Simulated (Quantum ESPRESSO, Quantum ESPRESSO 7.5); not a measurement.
**puckered GeSe, 1 layer: a series in strain along the second axis**

Aim: how the results for puckered GeSe, 1 layer change with strain along the second axis.

Program: Quantum ESPRESSO 7.5. Level of theory: plane-wave DFT, PBE, GBRV ultrasoft pseudopotentials. Results are calculated unless marked as measured.

Report form: the programs' logs are mostly left out.

### Step 1. Starting point

The cell holds 4 atoms: 2 Ge and 2 Se. Its edges and angles: a = 4.260 Å, b = 3.980 Å, c = 17.596 Å, α = 90.0°, β = 90.0°, γ = 90.0°. It derives from GeSe. Vacuum lies along c.

Set-up: Cell and atoms are first relaxed; each strained cell is then held, the other axis too, and the atoms relax in it. A periodic run with 15 Å of vacuum in the starting cell gives the vacuum levels, and bands follow along a path.

Members -2, -1, 0, 1 and 2 took the same steps and show in the table alone.

### Step 2. Variable-cell relaxation of the reference

What the set-up leaves free in this member is relaxed.

Contents of ref.relax.in:

```
&control
  prefix = 'ref.relax'
  outdir = './out'
  pseudo_dir = './pseudo'
  nstep = 80
  forc_conv_thr = 0.0004
  calculation = 'vc-relax'
  etot_conv_thr = 1e-06
/
&system
  ibrav = 0
  nat = 4
  ntyp = 2
  ecutwfc = 50
  ecutrho = 250
  occupations = 'smearing'
  smearing = 'fd'
  degauss = 0.004
/
&electrons
  conv_thr = 1e-09
  mixing_beta = 0.4
  electron_maxstep = 120
  mixing_mode = 'plain'
/
&ions
/
&cell
  cell_dofree = '2Dxy'
  press_conv_thr = 0.3
/
ATOMIC_SPECIES
  Ge  72.6300  ge_pbe_v1.4.uspp.F.UPF
  Se  78.9710  se_pbe_v1.uspp.F.UPF
CELL_PARAMETERS angstrom
  4.26000000000000 0.00000000000000 0.00000000000000
  0.00000000000000 3.98000000000000 0.00000000000000
  0.00000000000000 0.00000000000000 17.59600000000000
ATOMIC_POSITIONS crystal
  Ge  0.060000000000 0.000000000000 0.426233234826
  Se  0.440000000000 0.500000000000 0.431916344624
  Se  0.940000000000 0.000000000000 0.568083655376
  Ge  0.560000000000 0.500000000000 0.573766765174
K_POINTS automatic
  8 8 1 0 0 0
```

On the command line:

```
$ OMP_NUM_THREADS=1 mpirun -n 4 pw.x -nk 4 -in ref.relax.in > ref.relax.out
```

Run time: 31 min. Hardware: 4 MPI ranks of Arm Neoverse N1, shared host; peak memory 1 GiB.

Relaxation path (22 of 32):

| step | energy less that of the first step (eV) | largest force (eV/Å) | volume (Å³) |
| --- | --- | --- | --- |
| 1 | 0.0000 | 0.5204 | 298.34 |
| 2 | -0.0240 | 0.4063 | 299.23 |
| 4 | -0.0614 | 0.1461 | 301.57 |
| 5 | -0.0677 | 0.1224 | 302.74 |
| 7 | -0.0705 | 0.1202 | 303.03 |
| 8 | -0.0727 | 0.1102 | 303.04 |
| 10 | -0.0798 | 0.1052 | 302.65 |
| 11 | -0.0830 | 0.0889 | 301.93 |
| 13 | -0.0847 | 0.0358 | 301.10 |
| 14 | -0.0849 | 0.0257 | 301.07 |
| 16 | -0.0850 | 0.0057 | 301.06 |
| 17 | -0.0850 | 0.0057 | 301.04 |
| 19 | -0.0851 | 0.0069 | 300.92 |
| 20 | -0.0851 | 0.0077 | 300.81 |
| 22 | -0.0852 | 0.0097 | 300.41 |
| 23 | -0.0853 | 0.0102 | 300.07 |
| 25 | -0.0854 | 0.0077 | 299.25 |
| 26 | -0.0854 | 0.0055 | 299.18 |
| 28 | -0.0854 | 0.0066 | 299.29 |
| 29 | -0.0855 | 0.0064 | 299.46 |
| 31 | -0.0855 | 0.0012 | 299.56 |
| 32 | -0.0856 | 0.0012 | 299.56 |

| cell as run | before | after | change |
| --- | --- | --- | --- |
| a (Å) | 4.260 | 4.287 | +0.6 % |
| b (Å) | 3.980 | 3.971 | -0.2 % |

The atoms that moved most (Å, along periodic axes as changes of fractional coordinates times the final cell, across vacuum about the mean position):

| atom | dx | dy | dz | length |
| --- | --- | --- | --- | --- |
| Se2 | 0.069 | 0.000 | -0.101 | 0.122 |
| Se3 | 0.069 | 0.000 | 0.101 | 0.122 |
| Ge4 | -0.069 | 0.000 | -0.085 | 0.110 |
| Ge1 | -0.069 | 0.000 | 0.085 | 0.110 |

 The last row is no step: it is a fresh SCF in the final cell with a new plane-wave basis, -0 meV from the row before.

Numbers from this step:

- free energy: -7001.0151 eV
- Fermi energy: -0.3265 eV

### Step 3. Relaxation with pw.x, -4 %

Contents of m0.relax.in:

```
&control
  prefix = 'm0.relax'
  outdir = './out'
  pseudo_dir = './pseudo'
  nstep = 40
  forc_conv_thr = 0.0003
  calculation = 'relax'
  tstress = .true.
/
&system
  ibrav = 0
  nat = 4
  ntyp = 2
  ecutwfc = 50
  ecutrho = 250
  occupations = 'smearing'
  smearing = 'fd'
  degauss = 0.002
/
&electrons
  conv_thr = 1e-09
  mixing_beta = 0.4
  electron_maxstep = 120
  mixing_mode = 'plain'
/
&ions
/
ATOMIC_SPECIES
  Ge  72.6300  ge_pbe_v1.4.uspp.F.UPF
  Se  78.9710  se_pbe_v1.uspp.F.UPF
CELL_PARAMETERS angstrom
  4.28678901100000 0.00000000000000 0.00000000000000
  0.00000000000000 3.81248989920000 0.00000000000000
  0.00000000000000 0.00000000000000 17.59600000000000
ATOMIC_POSITIONS crystal
  Ge  0.043850895600 0.000000000000 0.431073223400
  Se  0.456149104400 0.500000000000 0.426184192800
  Se  0.956149104400 0.000000000000 0.573815807200
  Ge  0.543850895600 0.500000000000 0.568926776600
K_POINTS automatic
  8 8 1 0 0 0
```

On the command line:

```
$ OMP_NUM_THREADS=1 mpirun -n 4 pw.x -nk 4 -in m0.relax.in > m0.relax.out
```

Elapsed: 9.5 min, on 4 MPI ranks; peak memory 0.96 GiB.

Relaxation path:

| step | energy less that of the first step (eV) | largest force (eV/Å) |
| --- | --- | --- |
| 1 | 0.0000 | 0.1325 |
| 2 | -0.0013 | 0.1086 |
| 3 | -0.0024 | 0.0838 |
| 4 | -0.0034 | 0.0470 |
| 5 | -0.0039 | 0.0187 |
| 6 | -0.0039 | 0.0183 |
| 7 | -0.0039 | 0.0171 |
| 8 | -0.0039 | 0.0150 |
| 9 | -0.0039 | 0.0119 |
| 10 | -0.0040 | 0.0079 |

The atoms that moved most (Å):

| atom | dx | dy | dz | length |
| --- | --- | --- | --- | --- |
| Se2 | 0.013 | 0.000 | -0.012 | 0.018 |
| Se3 | 0.013 | 0.000 | 0.012 | 0.018 |
| Ge4 | -0.013 | 0.000 | 0.005 | 0.014 |
| Ge1 | -0.013 | 0.000 | -0.005 | 0.014 |

Final coordinates:

```xyz
4
Lattice="4.2868 0.0000 0.0000 0.0000 3.8125 0.0000 0.0000 0.0000 17.5960" Properties=species:S:1:pos:R:3
Ge    0.1750    0.0000    7.5803
Se    1.9684    1.9062    7.4868
Se    4.1118    0.0000   10.1092
Ge    2.3184    1.9062   10.0157
```

Numbers from this step:

| Item | Value |
| --- | --- |
| free energy | -7000.9702 eV |
| Fermi energy | -0.0325 eV |

### Step 4. SCF with pw.x, -4 %

The self-consistent run of this member.

Contents of m0.scf.in:

```
&control
  prefix = 'm0.scf'
  outdir = './out'
  pseudo_dir = './pseudo'
  calculation = 'scf'
  tprnfor = .true.
/
&system
  ibrav = 0
  nat = 4
  ntyp = 2
  ecutwfc = 40
  ecutrho = 200
  occupations = 'smearing'
  smearing = 'fd'
  degauss = 0.002
  nbnd = 24
/
&electrons
  conv_thr = 1e-09
  mixing_beta = 0.4
  electron_maxstep = 120
  mixing_mode = 'plain'
/
ATOMIC_SPECIES
  Ge  72.6300  ge_pbe_v1.4.uspp.F.UPF
  Se  78.9710  se_pbe_v1.uspp.F.UPF
CELL_PARAMETERS angstrom
  4.28678901100000 0.00000000000000 0.00000000000000
  0.00000000000000 3.81248989920000 0.00000000000000
  0.00000000000000 0.00000000000000 17.59600000000000
ATOMIC_POSITIONS crystal
  Ge  0.040831940000 0.000000000000 0.430798521400
  Se  0.459168060000 0.500000000000 0.425482102400
  Se  0.959168060000 0.000000000000 0.574517897600
  Ge  0.540831940000 0.500000000000 0.569201478600
K_POINTS automatic
  8 8 1 0 0 0
```

On the command line:

```
$ OMP_NUM_THREADS=1 mpirun -n 4 pw.x -nk 4 -in m0.scf.in > m0.scf.out
```

Run time: 57 s. Hardware: 4 MPI ranks; peak memory 0.59 GiB.

Read from the output:

- free energy: -7000.9579 eV
- valence top, on the run's zero: -0.4289 eV
- conduction bottom, on the run's zero: 0.3639 eV
- gap by band count: 0.7928 eV

### Step 5. Potential by pp.x, -4 %

plot_num = 11 writes the bare and Hartree potential, from which vacuum levels or, in a crystal, the mean potential are read.

Contents of m0.pot.in:

```
&inputpp
  prefix = 'm0.scf'
  outdir = './out'
  filplot = 'm0.pot.dat'
  plot_num = 11
/
```

On the command line:

```
$ OMP_NUM_THREADS=1 mpirun -n 4 pp.x -in m0.pot.in > m0.pot.out
```

It took 1.4 s on 4 MPI ranks; peak memory 0.11 GiB.

Numbers from this step:

| Item | Value |
| --- | --- |
| slope of the potential above | 5.26e-5 eV/Å |
| upper vacuum line continued to the top atoms, over the valence top | 4.212 eV |
| slope of the potential below | -5.91e-5 eV/Å |
| lower vacuum line continued to the bottom atoms, over the valence top | 4.212 eV |
| vacuum level at the upper face over the valence top of the mesh | 4.213 eV |
| vacuum level at the lower face over the valence top of the mesh | 4.213 eV |

Electrostatic potential energy of an electron; zero at the highest filled level of the SCF mesh. Table of potential energy, planar mean by z:

| z (Å) | potential energy, planar mean (eV) |
| --- | --- |
| 0.0 | 4.21 |
| 0.5 | 4.21 |
| 1.0 | 4.21 |
| 1.5 | 4.21 |
| 2.0 | 4.21 |
| 2.5 | 4.21 |
| 3.0 | 4.21 |
| 3.5 | 4.21 |
| 4.0 | 4.21 |
| 4.5 | 4.20 |
| 5.0 | 4.18 |
| 5.5 | 4.07 |
| 6.0 | 3.57 |
| 6.5 | 1.39 |
| 7.0 | -7.33 |
| 7.5 | -15.3 |
| 8.0 | -8.76 |
| 8.5 | -0.00940 |
| 9.0 | 0.705 |
| 9.5 | -6.57 |
| 10.0 | -15.0 |
| 10.5 | -9.69 |
| 11.0 | 0.480 |
| 11.5 | 3.37 |
| 12.0 | 4.02 |
| 12.5 | 4.17 |
| 13.0 | 4.20 |
| 13.5 | 4.21 |
| 14.0 | 4.21 |
| 14.5 | 4.21 |
| 15.0 | 4.21 |
| 15.5 | 4.21 |
| 16.0 | 4.21 |
| 16.5 | 4.21 |
| 17.0 | 4.21 |

### Step 6. Band structure, -4 %

Bands along a path place the edges.

m0.bands.in, as its differences from the input of step 4:

```diff
@@ -1,7 +1,6 @@
 &control
-  prefix = 'm0.scf'
+  prefix = 'm0.bands'
   outdir = './out'
   pseudo_dir = './pseudo'
-  calculation = 'scf'
-  tprnfor = .true.
+  calculation = 'bands'
 /
@@ -16,6 +15,6 @@
   degauss = 0.002
-  nbnd = 24
+  nbnd = 26
 /
 &electrons
-  conv_thr = 1e-09
+  conv_thr = 1e-07
   mixing_beta = 0.4
@@ -36,3 +35,8 @@
   Ge  0.540831940000 0.500000000000 0.569201478600
-K_POINTS automatic
-  8 8 1 0 0 0
+K_POINTS crystal_b
+5
+  0.0000000000 0.0000000000 0.0000000000 12
+  0.5000000000 0.0000000000 0.0000000000 12
+  0.5000000000 0.5000000000 0.0000000000 12
+  0.0000000000 0.5000000000 0.0000000000 12
+  0.0000000000 0.0000000000 0.0000000000 1
```

On the command line:

```
$ cp -r out/m0.scf.save out/m0.bands.save
$ cp out/m0.scf.xml out/m0.bands.xml
$ OMP_NUM_THREADS=1 mpirun -n 4 pw.x -nk 4 -in m0.bands.in > m0.bands.out
```

Run time: 99 s. Hardware: 4 MPI ranks; peak memory 0.41 GiB.

Read from the output:

| Property | Result |
| --- | --- |
| valence top, on the run's zero | -0.3631 eV |
| conduction bottom, on the run's zero | 0.2870 eV |
| gap by band count | 0.6501 eV |

Band numbers count within the set of bands kept for display. Electronic bands along the path, in eV, zero at the highest filled level of the SCF mesh; v1 is the highest filled band, c1 the lowest empty one:

| point | v4 | v3 | v2 | v1 | c1 | c2 | c3 | c4 |
| --- | --- | --- | --- | --- | --- | --- | --- | --- |
| Γ | -3.26 | -2.41 | -1.94 | -1.08 | 1.24 | 2.69 | 3.51 | 3.63 |
| halfway | -2.87 | -1.79 | -1.45 | -0.92 | 1.37 | 2.17 | 2.77 | 3.00 |
| X | -2.03 | -2.03 | -0.39 | -0.39 | 1.57 | 1.57 | 2.25 | 2.25 |
| halfway | -3.11 | -3.11 | -1.74 | -1.74 | 2.58 | 2.58 | 3.64 | 3.64 |
| S | -4.17 | -4.17 | -2.14 | -2.14 | 2.84 | 2.84 | 4.74 | 4.74 |
| halfway | -3.32 | -3.32 | -1.97 | -1.97 | 2.44 | 2.44 | 3.02 | 3.02 |
| Y | -2.56 | -2.56 | -1.16 | -1.16 | 1.01 | 1.01 | 1.46 | 1.46 |
| halfway | -3.14 | -2.37 | -1.30 | -1.26 | 1.39 | 1.77 | 2.50 | 3.13 |
| Γ | -3.26 | -2.41 | -1.94 | -1.08 | 1.24 | 2.69 | 3.51 | 3.63 |

Along this path the valence top lies near X and the conduction bottom near Y.

### Step 7. Relaxation with pw.x, -3 %

Contents of m1.relax.in:

```
&control
  prefix = 'm1.relax'
  outdir = './out'
  pseudo_dir = './pseudo'
  nstep = 40
  forc_conv_thr = 0.0003
  calculation = 'relax'
  tstress = .true.
/
&system
  ibrav = 0
  nat = 4
  ntyp = 2
  ecutwfc = 50
  ecutrho = 250
  occupations = 'smearing'
  smearing = 'fd'
  degauss = 0.002
/
&electrons
  conv_thr = 1e-09
  mixing_beta = 0.4
  electron_maxstep = 120
  mixing_mode = 'plain'
/
&ions
/
ATOMIC_SPECIES
  Ge  72.6300  ge_pbe_v1.4.uspp.F.UPF
  Se  78.9710  se_pbe_v1.uspp.F.UPF
CELL_PARAMETERS angstrom
  4.28678901100000 0.00000000000000 0.00000000000000
  0.00000000000000 3.85220333565000 0.00000000000000
  0.00000000000000 0.00000000000000 17.59600000000000
ATOMIC_POSITIONS crystal
  Ge  0.043850895600 0.000000000000 0.431073223400
  Se  0.456149104400 0.500000000000 0.426184192800
  Se  0.956149104400 0.000000000000 0.573815807200
  Ge  0.543850895600 0.500000000000 0.568926776600
K_POINTS automatic
  8 8 1 0 0 0
```

On the command line:

```
$ OMP_NUM_THREADS=1 mpirun -n 4 pw.x -nk 4 -in m1.relax.in > m1.relax.out
```

It took 9.1 min on 4 MPI ranks; peak memory 0.97 GiB; 36 min of CPU time.

The steps of the relaxation:

| step | energy less that of the first step (eV) | largest force (eV/Å) |
| --- | --- | --- |
| 1 | 0.0000 | 0.0986 |
| 2 | -0.0007 | 0.0814 |
| 3 | -0.0013 | 0.0634 |
| 4 | -0.0019 | 0.0367 |
| 5 | -0.0022 | 0.0153 |
| 6 | -0.0022 | 0.0148 |
| 7 | -0.0022 | 0.0136 |
| 8 | -0.0022 | 0.0117 |
| 9 | -0.0022 | 0.0089 |
| 10 | -0.0023 | 0.0064 |

The atoms that moved most (Å):

| atom | dx | dy | dz | length |
| --- | --- | --- | --- | --- |
| Se3 | 0.010 | 0.000 | 0.009 | 0.014 |
| Se2 | 0.010 | 0.000 | -0.009 | 0.014 |
| Ge4 | -0.010 | 0.000 | 0.004 | 0.011 |
| Ge1 | -0.010 | 0.000 | -0.004 | 0.011 |

The relaxed structure:

```cif
data_structure
_symmetry_space_group_name_H-M 'P 1'
_symmetry_Int_Tables_number 1
_cell_length_a 4.2868
_cell_length_b 3.8522
_cell_length_c 17.5960
_cell_angle_alpha 90.000
_cell_angle_beta 90.000
_cell_angle_gamma 90.000
_cell_volume 290.57
loop_
_atom_site_label
_atom_site_type_symbol
_atom_site_fract_x
_atom_site_fract_y
_atom_site_fract_z
_atom_site_occupancy
Ge1 Ge 0.04152 0.00000 0.43087 1
Se2 Se 0.45848 0.50000 0.42566 1
Se3 Se 0.95848 0.00000 0.57434 1
Ge4 Ge 0.54152 0.50000 0.56913 1
```

Numbers from this step:

| Item | Value |
| --- | --- |
| free energy | -7000.9903 eV |
| Fermi energy | -0.1006 eV |

### Step 8. Ground state, -3 %

Contents of m1.scf.in:

```
&control
  prefix = 'm1.scf'
  outdir = './out'
  pseudo_dir = './pseudo'
  calculation = 'scf'
  tprnfor = .true.
/
&system
  ibrav = 0
  nat = 4
  ntyp = 2
  ecutwfc = 40
  ecutrho = 200
  occupations = 'smearing'
  smearing = 'fd'
  degauss = 0.002
  nbnd = 24
/
&electrons
  conv_thr = 1e-09
  mixing_beta = 0.4
  electron_maxstep = 120
  mixing_mode = 'plain'
/
ATOMIC_SPECIES
  Ge  72.6300  ge_pbe_v1.4.uspp.F.UPF
  Se  78.9710  se_pbe_v1.uspp.F.UPF
CELL_PARAMETERS angstrom
  4.28678901100000 0.00000000000000 0.00000000000000
  0.00000000000000 3.85220333565000 0.00000000000000
  0.00000000000000 0.00000000000000 17.59600000000000
ATOMIC_POSITIONS crystal
  Ge  0.041516353800 0.000000000000 0.430866298200
  Se  0.458483646200 0.500000000000 0.425656581200
  Se  0.958483646200 0.000000000000 0.574343418800
  Ge  0.541516353800 0.500000000000 0.569133701800
K_POINTS automatic
  8 8 1 0 0 0
```

On the command line:

```
$ OMP_NUM_THREADS=1 mpirun -n 4 pw.x -nk 4 -in m1.scf.in > m1.scf.out
```

Elapsed: 56 s, on 4 MPI ranks; peak memory 0.73 GiB.

Numbers from this step:

| Quantity | Value |
| --- | --- |
| free energy | -7000.9780 eV |
| Fermi energy | -0.1009 eV |
| valence top, on the run's zero | -0.5527 eV |
| conduction bottom, on the run's zero | 0.3513 eV |
| gap by band count | 0.9040 eV |

### Step 9. Relaxing the ions, 3 %

Contents of m7.relax.in:

```
&control
  prefix = 'm7.relax'
  outdir = './out'
  pseudo_dir = './pseudo'
  nstep = 40
  forc_conv_thr = 0.0003
  calculation = 'relax'
  tstress = .true.
/
&system
  ibrav = 0
  nat = 4
  ntyp = 2
  ecutwfc = 50
  ecutrho = 250
  occupations = 'smearing'
  smearing = 'fd'
  degauss = 0.002
/
&electrons
  conv_thr = 1e-09
  mixing_beta = 0.4
  electron_maxstep = 120
  mixing_mode = 'plain'
/
&ions
/
ATOMIC_SPECIES
  Ge  72.6300  ge_pbe_v1.4.uspp.F.UPF
  Se  78.9710  se_pbe_v1.uspp.F.UPF
CELL_PARAMETERS angstrom
  4.28678901100000 0.00000000000000 0.00000000000000
  0.00000000000000 4.09048395435000 0.00000000000000
  0.00000000000000 0.00000000000000 17.59600000000000
ATOMIC_POSITIONS crystal
  Ge  0.043850895600 0.000000000000 0.431073223400
  Se  0.456149104400 0.500000000000 0.426184192800
  Se  0.956149104400 0.000000000000 0.573815807200
  Ge  0.543850895600 0.500000000000 0.568926776600
K_POINTS automatic
  8 8 1 0 0 0
```

On the command line:

```
$ OMP_NUM_THREADS=1 mpirun -n 4 pw.x -nk 4 -in m7.relax.in > m7.relax.out
```

Run time: 9.4 min. Hardware: 4 MPI ranks; peak memory 1 GiB.

The steps of the relaxation:

| step | energy less that of the first step (eV) | largest force (eV/Å) |
| --- | --- | --- |
| 1 | 0.0000 | 0.0916 |
| 2 | -0.0006 | 0.0766 |
| 3 | -0.0012 | 0.0614 |
| 4 | -0.0017 | 0.0393 |
| 5 | -0.0021 | 0.0214 |
| 6 | -0.0021 | 0.0209 |
| 7 | -0.0022 | 0.0182 |
| 8 | -0.0022 | 0.0130 |
| 9 | -0.0022 | 0.0064 |

The atoms that moved most (Å):

| atom | dx | dy | dz | length |
| --- | --- | --- | --- | --- |
| Se2 | -0.011 | 0.000 | 0.009 | 0.014 |
| Se3 | -0.011 | 0.000 | -0.009 | 0.014 |
| Ge4 | 0.011 | 0.000 | -0.005 | 0.012 |
| Ge1 | 0.011 | 0.000 | 0.005 | 0.012 |

The relaxed structure:

```xyz
4
Lattice="4.2868 0.0000 0.0000 0.0000 4.0905 0.0000 0.0000 0.0000 17.5960" Properties=species:S:1:pos:R:3
Ge    0.1992    0.0000    7.5900
Se    1.9442    2.0452    7.5080
Se    4.0876    0.0000   10.0880
Ge    2.3426    2.0452   10.0060
```

Read from the output:

```
free energy  : -7000.9947 eV
Fermi energy : -0.6878 eV
```

(Part 1 of 2 ends here.)

[Logs are printed without paths, hosts, clocks, repeated set-up lines and the standing remarks that a program may print on its own settings, such as how far it seeks lower states.]

[Hosts, paths, dates, database ids (printed as entryN), source tags and the programs' standing remarks are cut or masked in the printed files.]

[Maps of the electrostatic potential energy from the unnamed code leave out the sawtooth potential of an applied field or a dipole correction, so their vacuum need not be flat; planar profiles and work functions include it.]
